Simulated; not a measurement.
```xyz
13
Lattice="4.997 0.000 0.000 2.498 4.327 0.000 0.000 0.000 26.759" Properties=species:S:1:pos:R:3 subject="Simulated STM of Au(111)-(√3×√3)R30°-Li, top site" method="plane-wave DFT, PBEsol, built-in PAW; Tersoff-Hamann images (and 3 further levels or steps)" program="unnamed code" settings_of_one_run="cutoff 420 eV, 18×18×1 k-mesh, Fermi-Dirac occupations, smearing width 0.05 eV, surface Au(111)-(√3×√3)R30°-Li, top site, biases (-0.3, -1, -2, 0.3, 1, 2) V, heights (2.5, 4) Å, PAW set soft 2" cost="6 runs, 6 min in all on 4 threads of Intel Xeon Platinum 8488C (Sapphire Rapids), shared host (the runs of this entry)" notes="The program’s warnings: xc potential rough in thin density. The in-plane cell was held at the value typed in, not relaxed. Spin-orbit coupling is left out, which matters for the bands of elements this heavy." work_function="1.88 eV" filled_states_sample_bias_minus_0p3_v_setpoint_the_mean_density_at_2p5_a="corrugation 0.28 Å, highest over Li" filled_states_sample_bias_minus_0p3_v_setpoint_the_mean_density_at_4_a="corrugation 0.11 Å, highest over Li" filled_states_sample_bias_minus_1_v_setpoint_the_mean_density_at_2p5_a="corrugation 0.21 Å, highest over Li" filled_states_sample_bias_minus_1_v_setpoint_the_mean_density_at_4_a="corrugation 0.090 Å, highest over Li" filled_states_sample_bias_minus_2_v_setpoint_the_mean_density_at_2p5_a="corrugation 0.17 Å, highest over Li" filled_states_sample_bias_minus_2_v_setpoint_the_mean_density_at_4_a="corrugation 0.080 Å, highest over Li" empty_states_sample_bias_plus_0p3_v_setpoint_the_mean_density_at_2p5_a="corrugation 0.24 Å, highest over Li" empty_states_sample_bias_plus_0p3_v_setpoint_the_mean_density_at_4_a="corrugation 0.085 Å, highest over Li"
Au    0.000    0.000    8.500
Au    2.498    1.442    8.500
Au    4.997    2.885    8.500
Au    1.666    2.885   10.856
Au    1.666    0.000   10.856
Au    4.164    1.442   10.856
Au    0.859    1.488   13.207
Au    3.358    2.839   13.207
Au    3.278    0.000   13.207
Au    0.000    0.000   15.374
Au    2.498    1.442   15.812
Au    4.997    2.885   15.812
Li    0.000    0.000   17.698
```

[Logs are printed without paths, hosts, clocks, repeated set-up lines and the standing remarks that a program may print on its own settings, such as how far it seeks lower states.]

[Hosts, paths, dates, database ids (printed as entryN), source tags and the programs' standing remarks are cut or masked in the printed files.]
